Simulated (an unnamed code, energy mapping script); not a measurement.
# LuNiN2: J from the energies of magnetic orders

Wanted: the magnetic order of LuNiN2, its couplings and an estimate of its ordering temperature, by PBE+U (1.5 eV).

Calculated with the unnamed code; PBE with U = 1.5 eV on Ni d, ortho-atomic projectors; plane waves, U on orthogonalised atomic orbitals unless named otherwise, collinear spin, no spin–orbit coupling.

### Step 1. Starting point

Symmetry: Amm2, No. 38, orthorhombic system. The conventional cell has a = 3.414 Å, b = 4.116 Å, c = 6.482 Å, α = 90.00°, β = 90.00°, γ = 90.00°. Nearest to Lu lie 8 N at 2.37 to 2.93 Å and 6 Ni at 2.81 to 2.92 Å. Nearest to Ni lie 4 N at 1.93 to 1.97 Å. Nearest to N lie 1 N at 1.46 Å and 2 Ni at 1.93 to 1.97 Å and 4 Lu at 2.37 to 2.93 Å. invented: LuFeC2 (Amm2) with N for C, Ni for Fe. Farther neighbours and most contacts between anions are not listed.

This cell was built for the study (invented: LuFeC2 (Amm2) with N for C, Ni for Fe), not taken from an experiment; the compound need not form in this structure.

The cell was relaxed beforehand in the unnamed code under PBEsol with U = 6 eV on Ni d, ortho-atomic projectors, from parallel moments.

A Hubbard U penalises fractional filling of the shell. It raises the cost of virtual hops to the neighbours, so couplings that rest on such hops usually weaken.

### Step 2. Which atoms carry moments

One run in the crystal's own cell, under PBE with U = 4.8 eV on Ni d, ortho-atomic projectors, shows which elements keep a moment. Transition or f elements with 0.3 μB or more enter the spin model; moments induced on other atoms do not.

File input.yaml:

```yaml
crystal:
  lattice:
    - [3.414448695, 0.0, 0.0]
    - [0.0, 2.05794305, 3.240937646]
    - [0.0, -2.05794305, 3.240937646]
  atoms:
    - { symbol: Lu, position: [0.0, 0.03003693, 0.03003693] }
    - { symbol: Ni, position: [0.5, 0.396308228, 0.396308228], spin: 2.0 }
    - { symbol: "N", position: [0.5, 0.856445344, 0.502209328] }
    - { symbol: "N", position: [0.5, 0.502209328, 0.856445344] }
magnetization:
  spin_polarized: true
kpoints:
  mp_grid: { grid: [8, 7, 7] }
hamiltonian:
  xc: pbe
  hubbard:
    sites: [{ species: Ni, l: d, u_eff: 4.8 }]
    projectors: ortho-atomic
scf:
  occupations: { method: fermi_dirac, width: 0.05 }
output:
  eigenvalues: true
```

On the command line:

```console
$ dft run input.yaml --threads 4 --pin off --max-ram 8192MiB --backend cpu --events-out ev --progress --plain --runs-dir out
```

Numbers of over 12 decimals in the logs are rounded to 6 here.

Log:

```text
Engine: dft, aarch64-unknown-linux-gnu
Pseudopotentials: kind: paw
Pseudopotential: Lu, paw, valence charge 25, recommended cutoff 420 eV (normal), Lu.paw
Pseudopotential: Ni, paw, valence charge 18, recommended cutoff 420 eV (normal), Ni.paw
Pseudopotential: N, paw, valence charge 5, recommended cutoff 420 eV (normal), N.paw
Functional definition: PBE
  parameter kappa = 0.804
  parameter beta = 0.066725
  exchange = pbe_x(kappa = kappa, mu = beta*pi^2/3)
  correlation = pbe_c(beta = beta)
Crystal: 4 atoms, lattice volume = 45.546 Å³
Basis set: ecut = 420 eV, 887 PW (Γ)
Bands: 33, of which v1, the nominal top of the filled ones, is band 27 counted from 1 (26 counted from 0)
Symmetry: 4 space group operations
Space group: Amm2 (ITA 38), of the structure as read, at distance tolerance 3.6e-5 Å
Magnetic group: BNS 38.187 (UNI 285), of the structure as read, at distance tolerance 3.6e-5 Å
k-points: 80 of 392 (time reversal used)
Non-local potential: Lu, projectors of the file, l = 0: 3, l = 1: 2, l = 2: 2, l = 3: 3
Non-local potential: Ni, projectors of the file, l = 0: 3, l = 1: 2, l = 2: 3, l = 3: 1
Non-local potential: N, projectors of the file, l = 0: 2, l = 1: 2, l = 2: 1
PAW form: soft (Blöchl's): semilocal exchange-correlation on the pseudo side does not see the compensation charge
PAW one-centre angular grid: Lu, 590 points (default); XC on 64 Gauss nodes
PAW one-centre angular grid: Ni, 590 points (default); XC on 64 Gauss nodes
PAW one-centre angular grid: N, 110 points (default); XC on 64 Gauss nodes
Initial density: superposition of atomic densities (chi_scale 0.1, normalization cell, long waves kept (reshape's long-wave potential 0.00 eV rms))
Starting moments: Σ|m| = 2 μB on 1 of 4 sites
Initial wavefunctions: pseudopotential atomic-orbital guess
Functional: x = pbe(κ = 0.804, μ = 0.219515), c = pbe(β = 0.066725)
SCF iter   1: F=—  HF=-21339.445509 eV  |F-HF|=—  |Δ(HF+E_count)|=         —  Δρ=1.46e-1 (↑6.24e-2 ↓1.46e-1)  dr2=9.03e0  dr2_m=3.29e0  M=0.624 μB ∫|m|=0.828 μB  β_m=0.30  ethr=3.10e-3  ⟨swp⟩=5.2  Hψ=24886  notcnv=0
preconditioner: auto → Kerker (q_TF=auto, 2.798 Å⁻¹)  [metal: Δε(μ)=0.005 eV  Ē_g=13.550 eV  σ=0.050 eV  W_gap=0.02  n_scr=20 (ndim 8)  ℏωp=36.1 eV  f_vac=0.000  D(μ)=1.56/eV (n_scr^D=8)]
spin=Collinear: Kerker preconditioning applied to the charge; magnetization (m = ρ↑ − ρ↓) channel mixes plain (no charge-response kernel on spin).
SCF iter   2: F=—  HF=-21338.952855 eV  |F-HF|=—  |Δ(HF+E_count)|=   4.93e-1  Δρ=6.44e-2 (↑6.44e-2 ↓6.36e-2)  dr2=2.19e0  dr2_m=1.21e0  M=0.683 μB ∫|m|=0.938 μB  β_m=0.30  ethr=3.10e-3  ⟨swp⟩=3.4  Hψ=12109  notcnv=0  defer=200
[...]
SCF iter  10: F=—  HF=-21338.969658 eV  |F-HF|=—  |Δ(HF+E_count)|=   1.93e-2  Δρ=2.88e-3 (↑7.11e-4 ↓2.88e-3)  dr2=2.28e-3  dr2_m=8.77e-4  M=0.843 μB ∫|m|=0.907 μB  β_m=1.00  ethr=4.26e-6  ⟨swp⟩=2.5  Hψ=9948  notcnv=0  defer=175
[...]
spin-set hold released at iteration 12 (site moments contracting): the magnetisation degrees of freedom join the quasi-Newton model from the next iteration; the mixer history was flushed
[...]
SCF 1 converged in 21 iterations: F = -21339.012021 eV  dr2 = 3.86e-9
[...]
Symmetry: 1 space group operations
k-points: 197 of 392 (time reversal used)
[...]
spin=Collinear: Kerker preconditioning applied to the charge; magnetization (m = ρ↑ − ρ↓) channel mixes plain (no charge-response kernel on spin).
[...]
SCF 2 converged in 14 iterations: F = -21339.012021 eV  dr2 = 3.30e-8
an SCF from ferromagnetic starting moments (0.00, 2.00, 0.00, 0.00 Bohr magnetons, atom by atom) closed no lower than the state that the run had reached (+0.00 meV in free energy), which stands; the SCF set out from the atoms and, under a Hubbard term, can stand on another filling of the shells than the run's state, so that by this SCF it is not known whether that order lies lower
SCF converged after 21 iterations
Magnetization: 0.8600 μB (26.9300 up, 26.0700 down)
Absolute magnetization: 0.9141 μB (∫|ρ↑−ρ↓|, with the PAW one-centre terms)
Spin contamination: 0.0303 ħ² per cell (⟨S²⟩ above its minimum at these occupations)
Per-site moments (μB) at R_I (Å): [(0.015989, 0.977644), (0.717958, 0.798183), (0.026004, 0.601423), (0.026004, 0.601423)]
Free energy (F): -21339.012021 eV
Harris-Foulkes:  -21339.012021 eV  (|F-HF|=4.22e-10)
Internal energy: -21339.006269 eV  (E = F + TS)
E sigma→0 (E₀):  -21339.009145 eV
Entropy (-TS):   -0.005752 eV (-1.438 meV/atom)
Fermi energy:    17.317319 eV
--- Per-component energies (eV) ---
  E_band       = -182.690777
  E_kinetic    = 967.442471
  E_local      = -10431.914113  (includes V_loc(G=0)·N_el)
  E_nonlocal   = 1310.743137
  E_hartree    = 4364.921437
  E_xc         = -424.450699
  E_vxc        = -522.266557  (∫ρ·V_xc dr)
  E_hubbard    = 1.650658  (on-site DFT+U / exact-exchange correction)
  E_vhub       = -17.831724  (the Hubbard potential's part of the band-sum identity)
  E_paw        = -9262.958575  (= ΣΔE_a)
  E_vpaw       = -218.706505  (= ΣTr[D̂ρ^β])
  E_aug_tail   = 0.000757  (compensation charges beyond the density's cutoff)
  E_ewald      = -7864.441341
  E_smearing   = -0.005752  (= −TS)
  E_closure    = 0.000000  (closes the sum)
  Σ components = -21339.012021   (vs F -21339.012021, Δ=0.00e0)
--- Band table (eV; the first three rows and the last of 160) ---
  k-point 0 ↑: bands = [... 23 lower, 13.1877, 13.3747, 14.5742, 15.8919, 17.0152, 19.6571, 20.4111, 20.8607, ... 2 higher]
  k-point 1 ↑: bands = [... 23 lower, 12.9691, 13.3461, 14.7004, 16.0568, 17.3898, 19.4267, 20.4650, 20.9781, ... 2 higher]
  k-point 2 ↑: bands = [... 23 lower, 13.2054, 13.2703, 14.8900, 16.2892, 18.1917, 19.1354, 20.3129, 21.4652, ... 2 higher]
  k-point 79 ↓: bands = [... 23 lower, 14.4602, 14.8349, 16.0117, 16.6034, 20.1021, 21.5530, 21.8923, 21.9524, ... 2 higher]
Occupation matrices written to <dir>
```

Elapsed: 44 s, on 4 threads of Arm Neoverse V1, shared host; peak memory 0.87 GiB.

The column dr2 measures how far the density is from self-consistency, as an energy; F and HF (Harris–Foulkes) agree once it is small.

Spin moment in the sphere by atom:

```tsv
atom	spin moment in the sphere (μB)
Lu1	0.016
Ni2	0.718
N3	0.026
N4	0.026
```

The run ends ferromagnetic; Ni carries the moments.

### Step 3. Seed run in the crystal's own cell

A corrected shell can settle in several orbital fillings. One parallel run, with an occupation width a fifth wider than the orders use, therefore is to supply the occupation matrices. All orders start from them.

input.yaml, the sections that differ from step 2:

```yaml
kpoints:
  mp_grid: { grid: [9, 9, 9] }
hamiltonian:
  xc: pbe
  hubbard:
    sites: [{ species: Ni, l: d, u_eff: 1.5 }]
    projectors: ortho-atomic
scf:
  occupations: { method: fermi_dirac, width: 0.06 }
# crystal, magnetization, output: as in step 2
```

Log:

```text
[...]
Crystal: 4 atoms, lattice volume = 45.546 Å³
Basis set: ecut = 420 eV, 887 PW (Γ)
Bands: 33, of which v1, the nominal top of the filled ones, is band 27 counted from 1 (26 counted from 0)
Symmetry: 4 space group operations
[...]
k-points: 125 of 729 (time reversal used)
[...]
Starting moments: Σ|m| = 2 μB on 1 of 4 sites
[...]
SCF iter   1: F=—  HF=-21341.291925 eV  |F-HF|=—  |Δ(HF+E_count)|=         —  Δρ=1.37e-1 (↑7.31e-2 ↓1.37e-1)  dr2=7.42e0  dr2_m=3.52e0  M=0.581 μB ∫|m|=0.752 μB  β_m=0.30  ethr=3.10e-3  ⟨swp⟩=5.1  Hψ=38735  notcnv=0
[...]
SCF iter  22: F=-21340.397222 eV  HF=-21340.397222 eV  |F-HF|=7.64e-11  |Δ(HF+E_count)|=   4.40e-9  Δρ=4.85e-7 (↑3.64e-7 ↓4.85e-7)  dr2=1.45e-10  dr2_m=1.60e-11  M=-0.000 μB ∫|m|=0.000 μB  ethr=1.64e-11  ⟨swp⟩=2.2  Hψ=30147  notcnv=0
SCF 1 converged in 22 iterations: F = -21340.397222 eV  dr2 = 1.45e-10
[...]
Symmetry: 1 space group operations
k-points: 365 of 729 (time reversal used)
[...]
WARN: the starting moments were not kept: the SCF closed with an absolute magnetisation of 5.2e-6 μB, where they sum to 2 μB in size (1 site). That is at most 0.1 of that sum. Measured as dr2_m measures the in/out step, that magnetisation stands 7.5e-12 eV from none, at or under the dr2_threshold of 1.0e-7 eV: it is no larger than a step whose dr2_m would equal this threshold. The system may hold no moment; this SCF  [...]
SCF converged after 22 iterations
Magnetization: -0.0000 μB (26.5000 up, 26.5000 down)
Absolute magnetization: 0.0000 μB (∫|ρ↑−ρ↓|, with the PAW one-centre terms)
[...]
Per-site moments (μB) at R_I (Å): [(-3.403643323407409e-7, 0.977644), (7.839058225824541e-7, 0.798183), (3.253311421592574e-7, 0.601423), (3.2533114272137193e-7, 0.601423)]
Free energy (F): -21340.397222 eV
[...]
Internal energy: -21340.384685 eV  (E = F + TS)
E sigma→0 (E₀):  -21340.390954 eV
Entropy (-TS):   -0.012537 eV (-3.134 meV/atom)
Fermi energy:    17.184143 eV
[...]
--- Band table (eV; the first three rows and the last of 250) ---
  k-point 0 ↑: bands = [... 23 lower, 14.3740, 14.4123, 15.8553, 15.9423, 17.4983, 19.8161, 20.4683, 20.9144, ... 2 higher]
  k-point 1 ↑: bands = [... 23 lower, 14.3633, 14.3999, 16.0521, 16.1048, 17.6789, 19.6322, 20.5420, 20.9729, ... 2 higher]
  k-point 2 ↑: bands = [... 23 lower, 14.3533, 14.4762, 16.3004, 16.3987, 18.1213, 19.3488, 20.4769, 21.2970, ... 2 higher]
  k-point 124 ↓: bands = [... 23 lower, 15.1195, 15.3093, 16.1993, 16.6979, 19.1878, 21.4644, 21.7801, 22.1153, ... 2 higher]
Occupation matrices written to <dir>
```

Run time: 58 s. Hardware: 4 threads; peak memory 1.3 GiB; 3.8 min of CPU time.

Read from the output:

| Item | Value |
| --- | --- |
| final state | non-magnetic |
| electrons in the corrected shells | 8.851 e |
| largest moment | 0 μB |

### Step 4. Parallel start in cell A (8 atoms)

The parallel order is the zero of energy for this cell and mesh.

File input.yaml:

```yaml
crystal:
  lattice:
    - [0.0, -2.05794305, -3.240937646]
    - [-3.414448695, 2.05794305, -3.240937646]
    - [3.414448695, 2.05794305, -3.240937646]
  atoms:
    - { symbol: Lu, position: [0.96996307, 0.484981535, 0.484981535] }
    - { symbol: Lu, position: [0.96996307, 0.984981535, 0.984981535] }
    - { symbol: Ni, position: [0.603691772, 0.051845886, 0.551845886], spin: 2.0 }
    - { symbol: Ni, position: [0.603691772, 0.551845886, 0.051845886], spin: 2.0 }
    - { symbol: "N", position: [0.143554656, 0.998895336, 0.498895336] }
    - { symbol: "N", position: [0.143554656, 0.498895336, 0.998895336] }
    - { symbol: "N", position: [0.497790672, 0.821777328, 0.321777328] }
    - { symbol: "N", position: [0.497790672, 0.321777328, 0.821777328] }
magnetization:
  spin_polarized: true
kpoints:
  mp_grid: { grid: [9, 7, 7] }
hamiltonian:
  xc: pbe
  hubbard:
    sites:
      - { species: Ni, l: d, u_eff: 1.5 }
      - { site: 2, l: d, u_eff: 1.5, starting_ns: [{ spin: up, occupation_matrix: ni2_major }, { spin: down, occupation_matrix: ni2_minor }] }
      - { site: 3, l: d, u_eff: 1.5, starting_ns: [{ spin: up, occupation_matrix: ni2_major }, { spin: down, occupation_matrix: ni2_minor }] }
    projectors: ortho-atomic
    occupation_matrices:
      ni2_major:
        matrix:
          - [0.88, 0.0, 0.0, 0.032, 0.0]
          - [0.0, 0.959, 0.0, 0.0, 0.0]
          - [0.0, 0.0, 0.749, 0.0, 0.0]
          - [0.032, 0.0, 0.0, 0.886, 0.0]
          - [0.0, 0.0, 0.0, 0.0, 0.953]
      ni2_minor:
        matrix:
          - [0.88, 0.0, 0.0, 0.032, 0.0]
          - [0.0, 0.959, 0.0, 0.0, 0.0]
          - [0.0, 0.0, 0.749, 0.0, 0.0]
          - [0.032, 0.0, 0.0, 0.886, 0.0]
          - [0.0, 0.0, 0.0, 0.0, 0.953]
scf:
  occupations: { method: fermi_dirac, width: 0.05 }
output:
  eigenvalues: true
  write_density: true
  write_potential: true
  elf: true
  volumetric_format: npy
```

Log:

```text
[...]
Crystal: 8 atoms, lattice volume = 91.093 Å³
Basis set: ecut = 420 eV, 1783 PW (Γ)
Bands: 66, of which v1, the nominal top of the filled ones, is band 53 counted from 1 (52 counted from 0)
Symmetry: 4 space group operations
[...]
k-points: 128 of 441 (time reversal used)
[...]
Starting moments: Σ|m| = 4 μB on 2 of 8 sites
[...]
SCF iter   1: F=—  HF=-42683.166513 eV  |F-HF|=—  |Δ(HF+E_count)|=         —  Δρ=1.49e-1 (↑7.51e-2 ↓1.49e-1)  dr2=1.61e1  dr2_m=8.19e0  M=0.946 μB ∫|m|=1.151 μB  β_m=0.30  ethr=3.10e-3  ⟨swp⟩=5.4  Hψ=72696  notcnv=0  defer=37
[...]
SCF iter  22: F=-42680.787472 eV  HF=-42680.787472 eV  |F-HF|=2.31e-9  |Δ(HF+E_count)|=  9.46e-11  Δρ=1.08e-6 (↑8.21e-7 ↓1.08e-6)  dr2=2.76e-9  dr2_m=4.58e-11  M=-0.000 μB ∫|m|=0.000 μB  ethr=1.88e-11  ⟨swp⟩=2.1  Hψ=53264  notcnv=0
[...]
SCF 1 converged in 22 iterations: F = -42680.787472 eV  dr2 = 2.76e-9
[...]
SCF converged after 22 iterations
Magnetization: -0.0000 μB (53.0000 up, 53.0000 down)
Absolute magnetization: 0.0000 μB (∫|ρ↑−ρ↓|, with the PAW one-centre terms)
[...]
Per-site moments (μB) at R_I (Å): [(-6.916247935365833e-8, 0.977644), (-6.916247935365935e-8, 0.977644), (-9.95902226964874e-6, 0.798183), (-9.959022269648737e-6, 0.798183), (-7.737035030720343e-7, 0.601423), (-7.737035030720345e-7, 0.601423), (-7.96250861499956e-7, 0.601423), (-7.962508614999556e-7, 0.601423)]
Free energy (F): -42680.787472 eV
[...]
Internal energy: -42680.768630 eV  (E = F + TS)
E sigma→0 (E₀):  -42680.778051 eV
Entropy (-TS):   -0.018842 eV (-2.355 meV/atom)
Fermi energy:    17.180663 eV
[...]
--- Specified on-site occupations, and those of the state reported ---
  electrons in the specified blocks: 17.7080 specified, 17.7028 found
  site 3 (l=d) ↑: largest change of an orbital's occupation 0.0008; electrons 4.4270 specified, 4.4257 found; spectral distance 0.0009
[...]
site 2 (l=d) ↓: largest change of an orbital's occupation 0.0008; electrons 4.4270 specified, 4.4257 found; spectral distance 0.0009
[...]
--- Band table (eV; the first three rows and the last of 256) ---
  k-point 0 ↑: bands = [... 49 lower, 15.1901, 15.6287, 15.8542, 15.9428, 17.4601, 17.4984, 18.2625, 19.8165, ... 9 higher]
  k-point 1 ↑: bands = [... 49 lower, 15.0658, 15.6545, 15.9206, 16.0745, 17.3062, 17.6343, 18.5047, 19.6716, ... 9 higher]
  k-point 2 ↑: bands = [... 49 lower, 14.8306, 15.7483, 15.9865, 16.3270, 17.0514, 18.0342, 18.8445, 19.5993, ... 9 higher]
  k-point 127 ↓: bands = [... 49 lower, 15.3419, 16.0546, 16.4925, 16.7090, 16.9080, 18.4924, 18.8439, 19.9187, ... 9 higher]
Occupation matrices written to <dir>
```

Run time: 2.2 min. Hardware: 4 threads; peak memory 1.4 GiB; 8.5 min of CPU time.

No atom keeps a moment above 0.05 μB.

The run ends non-magnetic, not as typed: a moment turned or collapsed in the SCF or in the program's search for a lower state.

ELF in the ac plane at fractional y = 0.485, with atoms of Lu and N within 0.2 Å of it. It is the smooth field of the valence electrons, not physical close to the nuclei.

Ten even steps from '0' (0.04) to '9' (0.86), each cell a mean:
```
97346521222215
78777532111113
46666555421222
12334567632111
00012577631110
21001466411344
75100233213688
99510011015899
99730000005999
99841011003799
99841012101489
88620122210146
33211122211001
22211222111111
78753122221125
99985123332127
97687213553227
84147312443226
```
Columns run along a (3.8 Å), rows up along c (5.1 Å). Atoms in or near the plane, at fractional coordinates: Lu at (0.97, 0.48), N at (0.14, 0.00).

(Continued in part 2 of 2.)

[Logs and program files are shortened in this print: banners, set-up blocks, solver, clock and traceback lines can be left out without a mark of their own.]

[Logs are printed without paths, hosts, clocks, repeated set-up lines and the standing remarks that a program may print on its own settings, such as how far it seeks lower states.]

[Hosts, paths, dates, database ids (printed as entryN), source tags and the programs' standing remarks are cut or masked in the printed files.]

[Where a cell is said to come from a database of computed structures, the database is the Materials Project.]
